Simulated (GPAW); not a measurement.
## O K ELNES/XANES of BaTiO3 (R3m) from DFT

How does the O K edge of BaTiO3 (R3m) move when the bonds are compressed or stretched?

Program: GPAW 26.7.0. Level of theory: X-ray absorption from dipole matrix elements to empty bands, plane-wave PAW LDA. Results are calculated unless marked as measured.

Most raw output is cut from this account.

**1. The structure**

Symmetry: R3m, No. 160, trigonal system. The conventional cell has a = 5.655 Å, b = 5.655 Å, c = 6.955 Å, α = 90.00°, β = 90.00°, γ = 120.00°. Nearest to Ba lie 12 O at 2.79 to 2.89 Å. Nearest to Ti lie 6 O at 1.87 to 2.14 Å. Nearest to O lie 2 Ti at 1.87 to 2.14 Å and 4 Ba at 2.79 to 2.89 Å. Farther neighbours and most contacts between anions are not listed.

**2. Ground state of the crystal**

The ground state comes first: it tells whether the system has a gap, which decides how the excited electron is treated.

scf.py

```python
import numpy as np
from ase import Atoms
from ase.parallel import parprint, paropen
from gpaw import GPAW, PW, FermiDirac, Mixer, MixerDif, setup_paths
from gpaw.test import gen
setup_paths.insert(0, '.')
gen('O', name='nch1s', xcname='LDA', corehole=(1, 0, 0), write_xml=True)
from gpaw.mpi import world
world.barrier()

atoms = Atoms('BaTiO3',
    cell=[[2.82736661, 1.63238087, 2.31839349],
     [-2.82736661, 1.63238087, 2.31839349],
     [0, -3.26476174, 2.31839349]],
    scaled_positions=[[0, 0, 0],
     [0.4845, 0.4845, 0.4845],
     [0.5086, 0.0175, 0.5086],
     [0.0175, 0.5086, 0.5086],
     [0.5086, 0.5086, 0.0175]],
    pbc=True)
atoms.calc = calc = GPAW(legacy_gpaw=True, mode=PW(500, force_complex_dtype=True), xc='LDA', setups={2: 'nch1s'},
    kpts={'size': (6, 6, 6), 'gamma': True}, occupations=FermiDirac(0.05),
    charge=0, mixer=Mixer(0.1, 5, 50), maxiter=150,
    convergence={'density': 0.0001, 'eigenstates': 1e-6}, txt='scf.txt')
energy = atoms.get_potential_energy() + calc.get_reference_energy()
ef = calc.get_fermi_level()
out = dict(energy=energy, fermi=ef, forces=atoms.get_forces().tolist())
parprint(f'all-electron energy {energy:.4f} eV, Fermi level {ef:.4f} eV')
ev = np.array([[calc.get_eigenvalues(k, s) for k in range(len(calc.get_ibz_k_points()))] for s in range(calc.get_number_of_spins())])
out['homo'], out['lumo'], out['counts'] = ev[ev < ef].max(), ev[ev > ef].min(), sorted(set((ev < ef).sum((0, 2)).tolist()))
out['filled'] = (ev[:, 0] < ef).sum(1).tolist()
import json
with paropen('out.json', 'w') as f:
    json.dump(out, f)
```

Command:

```console
OMP_NUM_THREADS=1 mpirun -n 4 gpaw python scf.py
```

Elapsed: 25 s, on 4 MPI ranks of Intel Xeon Platinum 8488C (Sapphire Rapids), shared host; peak memory 0.22 GiB; 97 s of CPU time.

The mesh shows a gap of 2.33 eV, so the hole is first treated in a charged cell, without the excited electron.

**3. Supercell without a hole, the energy reference**

The photon energy needs a difference of total energies, so the cell and mesh of the coming hole run are first run without a hole.

scf.py: that of step 2 with these lines changed.

```diff
@@ -10,14 +10,19 @@
 
-atoms = Atoms('BaTiO3',
-    cell=[[2.82736661, 1.63238087, 2.31839349],
-     [-2.82736661, 1.63238087, 2.31839349],
-     [0, -3.26476174, 2.31839349]],
+atoms = Atoms('Ba2Ti2O6',
+    cell=[[-2.82736661, 4.89714262, 0],
+     [2.82736661, 4.89714262, 0],
+     [0, -3.26476174, -4.63678699]],
     scaled_positions=[[0, 0, 0],
-     [0.4845, 0.4845, 0.4845],
-     [0.5086, 0.0175, 0.5086],
-     [0.0175, 0.5086, 0.5086],
-     [0.5086, 0.5086, 0.0175]],
+     [0.5, 0.5, 0.5],
+     [0.75775, 0.75775, 0.27325],
+     [0.25775, 0.25775, 0.77325],
+     [0.50015, 0.99125, 0.48265],
+     [0.00015, 0.49125, 0.98265],
+     [0.99125, 0.50015, 0.48265],
+     [0.49125, 0.00015, 0.98265],
+     [0.99125, 0.99125, 0.48265],
+     [0.49125, 0.49125, 0.98265]],
     pbc=True)
-atoms.calc = calc = GPAW(legacy_gpaw=True, mode=PW(500, force_complex_dtype=True), xc='LDA', setups={2: 'nch1s'},
-    kpts={'size': (6, 6, 6), 'gamma': True}, occupations=FermiDirac(0.05),
+atoms.calc = calc = GPAW(legacy_gpaw=True, mode=PW(500, force_complex_dtype=True), xc='LDA', setups={4: 'nch1s'},
+    kpts={'size': (4, 4, 4), 'gamma': True}, occupations=FermiDirac(0.02),
     charge=0, mixer=Mixer(0.1, 5, 50), maxiter=150,
```

It took 33 s on 4 MPI ranks; peak memory 0.28 GiB.

Reference energy: -500815.775 eV with the cores included.

**4. Spectrum with FCH, O atom 3**

The holes are 5.7 Å apart. In GPAW the data set carries the hole's charge, so charge=0 means a charged cell and charge=-1 a neutral one. The excited electron is left out and a uniform background balances the charge. After the field has converged, empty bands are computed with the density fixed and the dipole matrix elements are summed.

The absorber has 1 Ti at 1.87 Å and 1 Ti at 2.14 Å (linear, site symmetry m).

xas.py

```python
import numpy as np
from ase import Atoms
from ase.parallel import parprint, paropen
from gpaw import GPAW, PW, FermiDirac, Mixer, MixerDif, setup_paths
from gpaw.test import gen
setup_paths.insert(0, '.')
gen('O', name='fch1s', xcname='LDA', corehole=(1, 0, 1), write_xml=True)
from gpaw.mpi import world
world.barrier()

atoms = Atoms('Ba2Ti2O6',
    cell=[[-2.82736661, 4.89714262, 0],
     [2.82736661, 4.89714262, 0],
     [0, -3.26476174, -4.63678699]],
    scaled_positions=[[0, 0, 0],
     [0.5, 0.5, 0.5],
     [0.75775, 0.75775, 0.27325],
     [0.25775, 0.25775, 0.77325],
     [0.50015, 0.99125, 0.48265],
     [0.00015, 0.49125, 0.98265],
     [0.99125, 0.50015, 0.48265],
     [0.49125, 0.00015, 0.98265],
     [0.99125, 0.99125, 0.48265],
     [0.49125, 0.49125, 0.98265]],
    pbc=True)
atoms.calc = calc = GPAW(legacy_gpaw=True, mode=PW(500, force_complex_dtype=True), xc='LDA', setups={4: 'fch1s'},
    kpts={'size': (4, 4, 4), 'gamma': True}, occupations=FermiDirac(0.02),
    charge=0, mixer=Mixer(0.1, 5, 50), maxiter=150,
    convergence={'density': 0.0001, 'eigenstates': 1e-6}, txt='scf.txt')
energy = atoms.get_potential_energy() + calc.get_reference_energy()
ef = calc.get_fermi_level()
out = dict(energy=energy, fermi=ef, forces=atoms.get_forces().tolist())
parprint(f'all-electron energy {energy:.4f} eV, Fermi level {ef:.4f} eV')
ev = np.array([[calc.get_eigenvalues(k, s) for k in range(len(calc.get_ibz_k_points()))] for s in range(calc.get_number_of_spins())])
out['homo'], out['lumo'], out['counts'] = ev[ev < ef].max(), ev[ev > ef].min(), sorted(set((ev < ef).sum((0, 2)).tolist()))
out['filled'] = (ev[:, 0] < ef).sum(1).tolist()

from ase.units import Ha
from gpaw.xas import dipole_matrix_elements
nb = int(calc.get_number_of_electrons() / 2) + 89
top, nb = nb, nb + 8 + nb // 12
nscf = calc.fixed_density(kpts={'size': (5, 5, 5), 'gamma': True}, nbands=nb,
    convergence={'bands': top, 'eigenstates': 5e-3}, maxiter=60, txt='nscf.txt')
cell = atoms.cell.array
ops = [cell.T @ U.T @ np.linalg.inv(cell.T) for U in nscf.wfs.kd.symmetry.op_scc]
filled = [40]  # bands filled in the ground state, by spin
E = np.arange(-6, 34, 0.1)
fwhm = np.interp(E, [4, 25], [0.9, 3.5])
Y, X, zero, highest = 0, 0, 1e9, 1e9
for spin in range(nscf.get_number_of_spins()):
    wfs = nscf.wfs
    mine = wfs.bd.get_slice()  # this rank's bands
    A = dipole_matrix_elements(wfs.setups[4])
    eps = np.zeros((wfs.kd.nibzkpts, nb))
    d = np.zeros((3, A.shape[1], wfs.kd.nibzkpts, nb), complex)
    for kpt in wfs.kpt_u:
        if kpt.s == spin and 4 in kpt.P_ani:
            eps[kpt.k, mine] = kpt.eps_n * Ha
            d[:, :, kpt.k, mine] = (kpt.weight * wfs.nspins / 2) ** 0.5 * np.inner(A, kpt.P_ani[4])
    world.sum(eps)
    world.sum(d)
    T = np.einsum('amkn,bmkn->abkn', d, d.conj()).real
    T = sum(np.einsum('ai,ijkn,bj->abkn', R, T, R) for R in ops) / len(ops)
    empty = np.ones_like(eps, bool) & (np.arange(nb) >= filled[spin])
    zero, highest = min(zero, eps[empty].min()), min(highest, eps[:, top - 1].min())
    lines = [(eps, T, empty)] if spin == 0 else lines + [(eps, T, empty)]
for eps, T, empty in lines:
    f = np.einsum('aakn->akn', T).reshape(3, -1)
    x = eps.ravel() - zero
    w = np.interp(x, E, fwhm) / 2.35482
    g = np.exp(-0.5 * ((E[:, None] - x) / w) ** 2) / (w * (2 * np.pi) ** 0.5)
    Y = Y + (f * empty.ravel()) @ g.T
    X = X + (f * ~empty.ravel()) @ g.T
out.update(E=E.round(2).tolist(), xas=Y.tolist(), xes=X.tolist(), zero=zero, valid=highest - zero, nk=len(eps), nb=nb)
for i in range(0, len(E), 10):
    parprint(f'{E[i]:7.2f}', *(f'{v:10.3e}' for v in Y[:, i]))
import json
with paropen('out.json', 'w') as f:
    json.dump(out, f)
```

Command:

```console
OMP_NUM_THREADS=1 mpirun -n 4 gpaw python xas.py
```

Wall time 1.9 min (4 MPI ranks); peak memory 0.51 GiB.

The O K spectrum, O atom 3, full core hole (charged cell) (energy from the lowest empty level; intensity scaled to a mean of 1 over the first 20 eV; polarised curves are means over the symmetry-equivalent atoms):

```
E (eV)  isotropic  ε ⊥ c  ε ∥ c
  -2.0       0.00   0.00   0.00
  -1.4       0.00   0.00   0.00
  -0.8       0.01   0.00   0.01
  -0.2       0.14   0.10   0.22
   0.4       0.80   0.68   1.03
   1.0       1.30   1.24   1.42
   1.6       0.85   0.94   0.67
   2.2       0.64   0.76   0.41
   2.8       0.92   1.03   0.70
   3.4       0.81   0.81   0.82
   4.0       1.21   1.13   1.36
   4.6       1.58   1.56   1.63
   5.2       1.56   1.57   1.52
   5.8       1.49   1.50   1.49
   6.4       1.52   1.52   1.52
   7.0       1.15   1.16   1.13
   7.6       0.62   0.63   0.61
   8.2       0.32   0.33   0.32
   8.8       0.29   0.29   0.29
   9.4       0.43   0.44   0.43
  10.0       0.74   0.74   0.72
  10.6       1.13   1.14   1.11
  11.2       1.47   1.48   1.45
  11.8       1.60   1.59   1.62
  12.4       1.51   1.48   1.56
  13.0       1.34   1.31   1.39
  13.6       1.23   1.21   1.28
  14.2       1.21   1.19   1.24
  14.8       1.16   1.15   1.19
  15.4       1.05   1.04   1.06
  16.0       0.92   0.92   0.91
  16.6       0.84   0.85   0.82
  17.2       0.81   0.82   0.78
  17.8       0.78   0.79   0.75
  18.4       0.72   0.73   0.69
  19.0       0.62   0.63   0.60
  19.6       0.52   0.53   0.51
  20.2       0.45   0.45   0.44
  20.8       0.41   0.42   0.41
  21.4       0.41   0.41   0.41
  22.0       0.43   0.43   0.43
  22.6       0.45   0.45   0.45
  23.2       0.47   0.47   0.47
  23.8       0.48   0.48   0.48
  24.4       0.51   0.51   0.50
  25.0       0.54   0.54   0.53
  25.6       0.58   0.58   0.57
  26.2       0.63   0.63   0.62
  26.8       0.69   0.69   0.68
  27.4       0.75   0.75   0.75
  28.0       0.82   0.82   0.82
  28.6       0.89   0.89   0.89
  29.2       0.95   0.95   0.96
  29.8       1.02   1.01   1.03
  30.4       1.07   1.06   1.09
  31.0       1.10   1.09   1.13
  31.6       1.12   1.11   1.14
```

Main maxima below 24 eV (height): 0.9 eV (1.30), 2.9 eV (0.94), 4.8 eV (1.62), 6.2 eV (1.54) and 11.8 eV (1.60). A K edge sees empty p states; the first features are O p mixed into the empty d states of the Ti neighbours, and the broad ones above probably into the cations' higher empty bands.

The hole costs E(hole) − E(ground) = 524.29 eV, and the lowest empty level of the hole cell on the spectrum's mesh lies at 9.31 eV, which puts the zero at 533.60 eV. One term is added: -8.83 eV, since the hole is spin-paired here and a spin-polarised one costs that much less in the free atom (computed apart). The photon energy is then 524.77 eV. The functional and the charged cell's background leave an error in such absolute values: in the free atom LDA prices this hole 4.1 eV below PBE (computed apart), and PBE is itself good to a few eV.

**5. Supercell without a hole, the energy reference**

The cell changes for the next run, so it gets a reference energy of its own.

The cell differs from the one that the last finished run ended in (a 5.655 → 5.539 Å, b 5.655 → 5.539 Å, c 5.671 → 5.555 Å).

scf.py: that of step 3 with these lines changed.

```diff
@@ -11,5 +11,5 @@
 atoms = Atoms('Ba2Ti2O6',
-    cell=[[-2.82736661, 4.89714262, 0],
-     [2.82736661, 4.89714262, 0],
-     [0, -3.26476174, -4.63678699]],
+    cell=[[-2.76964905, 4.79717288, 0],
+     [2.76964905, 4.79717288, 0],
+     [0, -3.19811525, -4.54213212]],
     scaled_positions=[[0, 0, 0],
```

Command:

```console
OMP_NUM_THREADS=1 mpirun -n 4 gpaw python scf.py
```

It took 40 s on 4 MPI ranks; peak memory 0.28 GiB; 2.7 min of CPU time.

Reference energy: -500815.696 eV with the cores included.

**6. Spectrum with FCH, O atom 3**

Shorter bonds are expected to push antibonding states and scattering resonances up, and longer ones down; the cell is scaled to test that.

Changed against the first core-hole run: volume scale from 1 to 0.94.

xas.py: that of step 4 with these lines changed.

```diff
@@ -11,5 +11,5 @@
 atoms = Atoms('Ba2Ti2O6',
-    cell=[[-2.82736661, 4.89714262, 0],
-     [2.82736661, 4.89714262, 0],
-     [0, -3.26476174, -4.63678699]],
+    cell=[[-2.76964905, 4.79717288, 0],
+     [2.76964905, 4.79717288, 0],
+     [0, -3.19811525, -4.54213212]],
     scaled_positions=[[0, 0, 0],
@@ -39,3 +39,3 @@
 from gpaw.xas import dipole_matrix_elements
-nb = int(calc.get_number_of_electrons() / 2) + 89
+nb = int(calc.get_number_of_electrons() / 2) + 85
 top, nb = nb, nb + 8 + nb // 12
```

Command:

```console
OMP_NUM_THREADS=1 mpirun -n 4 gpaw python xas.py
```

Elapsed: 1.7 min, on 4 MPI ranks; peak memory 0.5 GiB.

```csv
E (eV),first run,this run
-2.0,0.00,0.00
-1.0,0.00,0.00
0.0,0.29,0.22
1.0,1.30,1.29
2.0,0.64,0.66
3.0,0.93,0.83
4.0,1.21,0.96
5.0,1.60,1.74
6.0,1.52,1.56
7.0,1.15,1.31
8.0,0.39,0.52
9.0,0.32,0.24
10.0,0.74,0.46
11.0,1.37,1.03
12.0,1.59,1.49
13.0,1.34,1.45
14.0,1.21,1.22
15.0,1.13,1.21
16.0,0.92,1.11
17.0,0.81,0.92
18.0,0.76,0.80
19.0,0.62,0.69
20.0,0.47,0.52
21.0,0.41,0.41
22.0,0.43,0.39
23.0,0.46,0.41
24.0,0.49,0.44
25.0,0.54,0.46
26.0,0.61,0.52
27.0,0.71,0.59
28.0,0.82,0.68
29.0,0.93,0.79
30.0,1.03,0.90
31.0,1.10,1.00
32.0,1.12,1.08
```

Against the first run the r.m.s. difference is 14 %. The highest intensity below 16 eV goes from 4.8 eV (1.62) to 5.2 eV (1.77).

The photon energy of the zero moves by +0.15 eV.

**7. Reference energy of the supercell**

The cell differs from the one that the last finished run ended in (a 5.539 → 5.598 Å, b 5.539 → 5.598 Å, c 5.555 → 5.614 Å).

scf.py: that of step 5 with these lines changed.

```diff
@@ -11,5 +11,5 @@
 atoms = Atoms('Ba2Ti2O6',
-    cell=[[-2.76964905, 4.79717288, 0],
-     [2.76964905, 4.79717288, 0],
-     [0, -3.19811525, -4.54213212]],
+    cell=[[-2.7988054, 4.84767315, 0],
+     [2.7988054, 4.84767315, 0],
+     [0, -3.2317821, -4.58994755]],
     scaled_positions=[[0, 0, 0],
```

Command:

```console
OMP_NUM_THREADS=1 mpirun -n 4 gpaw python scf.py
```

The job ended after 42 s (4 MPI ranks; peak memory 0.27 GiB).

Reference energy: -500815.803 eV with the cores included.

**8. Spectrum with FCH, O atom 3**

Changed against the first core-hole run: volume scale from 1 to 0.97.

xas.py: that of step 6 with these lines changed.

```diff
@@ -11,5 +11,5 @@
 atoms = Atoms('Ba2Ti2O6',
-    cell=[[-2.76964905, 4.79717288, 0],
-     [2.76964905, 4.79717288, 0],
-     [0, -3.19811525, -4.54213212]],
+    cell=[[-2.7988054, 4.84767315, 0],
+     [2.7988054, 4.84767315, 0],
+     [0, -3.2317821, -4.58994755]],
     scaled_positions=[[0, 0, 0],
@@ -39,3 +39,3 @@
 from gpaw.xas import dipole_matrix_elements
-nb = int(calc.get_number_of_electrons() / 2) + 85
+nb = int(calc.get_number_of_electrons() / 2) + 87
 top, nb = nb, nb + 8 + nb // 12
```

Command:

```console
OMP_NUM_THREADS=1 mpirun -n 4 gpaw python xas.py
```

The job ended after 1.7 min (4 MPI ranks; peak memory 0.51 GiB; 6.7 min of CPU time).

```
E (eV)  first run  this run
  -2.0       0.00      0.00
  -1.0       0.00      0.00
   0.0       0.29      0.25
   1.0       1.30      1.30
   2.0       0.64      0.63
   3.0       0.93      0.93
   4.0       1.21      1.07
   5.0       1.60      1.70
   6.0       1.52      1.51
   7.0       1.15      1.23
   8.0       0.39      0.45
   9.0       0.32      0.27
  10.0       0.74      0.59
  11.0       1.37      1.21
  12.0       1.59      1.57
  13.0       1.34      1.39
  14.0       1.21      1.21
  15.0       1.13      1.19
  16.0       0.92      1.01
  17.0       0.81      0.85
  18.0       0.76      0.78
  19.0       0.62      0.65
  20.0       0.47      0.49
  21.0       0.41      0.40
  22.0       0.43      0.41
  23.0       0.46      0.44
  24.0       0.49      0.46
  25.0       0.54      0.50
  26.0       0.61      0.56
  27.0       0.71      0.65
  28.0       0.82      0.75
  29.0       0.93      0.86
  30.0       1.03      0.97
  31.0       1.10      1.06
  32.0       1.12      1.11
```

The scaled spectrum changes by 7 % r.m.s. The highest intensity below 16 eV goes from 4.8 eV (1.62) to 5.0 eV (1.70).

The photon energy of the zero moves by +0.08 eV.

**9. Reference energy of the supercell**

The cell differs from the one that the last finished run ended in (a 5.598 → 5.711 Å, b 5.598 → 5.711 Å, c 5.614 → 5.727 Å).

scf.py: that of step 7 with these lines changed.

```diff
@@ -11,5 +11,5 @@
 atoms = Atoms('Ba2Ti2O6',
-    cell=[[-2.7988054, 4.84767315, 0],
-     [2.7988054, 4.84767315, 0],
-     [0, -3.2317821, -4.58994755]],
+    cell=[[-2.85536216, 4.94563233, 0],
+     [2.85536216, 4.94563233, 0],
+     [0, -3.29708822, -4.68269875]],
     scaled_positions=[[0, 0, 0],
```

Command:

```console
OMP_NUM_THREADS=1 mpirun -n 4 gpaw python scf.py
```

The job ended after 31 s (4 MPI ranks; peak memory 0.28 GiB; 2 min of CPU time).

Reference energy: -500815.624 eV with the cores included.

**10. Spectrum with FCH, O atom 3**

Changed against the first core-hole run: volume scale from 1 to 1.03.

xas.py: that of step 8 with these lines changed.

```diff
@@ -11,5 +11,5 @@
 atoms = Atoms('Ba2Ti2O6',
-    cell=[[-2.7988054, 4.84767315, 0],
-     [2.7988054, 4.84767315, 0],
-     [0, -3.2317821, -4.58994755]],
+    cell=[[-2.85536216, 4.94563233, 0],
+     [2.85536216, 4.94563233, 0],
+     [0, -3.29708822, -4.68269875]],
     scaled_positions=[[0, 0, 0],
@@ -39,3 +39,3 @@
 from gpaw.xas import dipole_matrix_elements
-nb = int(calc.get_number_of_electrons() / 2) + 87
+nb = int(calc.get_number_of_electrons() / 2) + 92
 top, nb = nb, nb + 8 + nb // 12
```

Command:

```console
OMP_NUM_THREADS=1 mpirun -n 4 gpaw python xas.py
```

Elapsed: 1.9 min, on 4 MPI ranks; peak memory 0.52 GiB; 7.7 min of CPU time.

```
E (eV)  first run  this run
  -2.0       0.00      0.00
  -1.0       0.00      0.00
   0.0       0.29      0.32
   1.0       1.30      1.28
   2.0       0.64      0.69
   3.0       0.93      0.87
   4.0       1.21      1.29
   5.0       1.60      1.48
   6.0       1.52      1.56
   7.0       1.15      1.06
   8.0       0.39      0.36
   9.0       0.32      0.38
  10.0       0.74      0.89
  11.0       1.37      1.51
  12.0       1.59      1.57
  13.0       1.34      1.30
  14.0       1.21      1.20
  15.0       1.13      1.04
  16.0       0.92      0.84
  17.0       0.81      0.80
  18.0       0.76      0.75
  19.0       0.62      0.59
  20.0       0.47      0.45
  21.0       0.41      0.42
  22.0       0.43      0.46
  23.0       0.46      0.49
  24.0       0.49      0.52
  25.0       0.54      0.58
  26.0       0.61      0.66
  27.0       0.71      0.77
  28.0       0.82      0.89
  29.0       0.93      1.00
  30.0       1.03      1.08
  31.0       1.10      1.13
  32.0       1.12      1.11
```

The scaled spectrum changes by 6 % r.m.s. Another feature, at 11.6 eV (1.62), becomes the highest below 16 eV; the one at 4.8 eV (1.62) is now at 4.7 eV (1.53).

The photon energy of the zero moves by -0.08 eV.

**11. Reference energy of the supercell**

The cell differs from the one that the last finished run ended in (a 5.711 → 5.766 Å, b 5.711 → 5.766 Å, c 5.727 → 5.782 Å).

scf.py: that of step 9 with these lines changed.

```diff
@@ -11,5 +11,5 @@
 atoms = Atoms('Ba2Ti2O6',
-    cell=[[-2.85536216, 4.94563233, 0],
-     [2.85536216, 4.94563233, 0],
-     [0, -3.29708822, -4.68269875]],
+    cell=[[-2.88281925, 4.99318941, 0],
+     [2.88281925, 4.99318941, 0],
+     [0, -3.32879294, -4.72772747]],
     scaled_positions=[[0, 0, 0],
```

Command:

```console
OMP_NUM_THREADS=1 mpirun -n 4 gpaw python scf.py
```

Elapsed: 24 s, on 4 MPI ranks; peak memory 0.27 GiB.

Reference energy: -500815.359 eV with the cores included.

(Part 1 of 2 ends here.)

[Logs are printed without paths, hosts, clocks, repeated set-up lines and the standing remarks that a program may print on its own settings, such as how far it seeks lower states.]

[Hosts, paths, dates, database ids (printed as entryN), source tags and the programs' standing remarks are cut or masked in the printed files.]

[Lists of maxima count a maximum above −3 eV only where it reaches 4 % of the highest in the window and stands out from its surroundings by 2 % of it (1.5 % where it reaches 55 %); shoulders and weaker maxima are passed over, and of the rest the first, up to two pre-edge ones and the few strongest are named.]
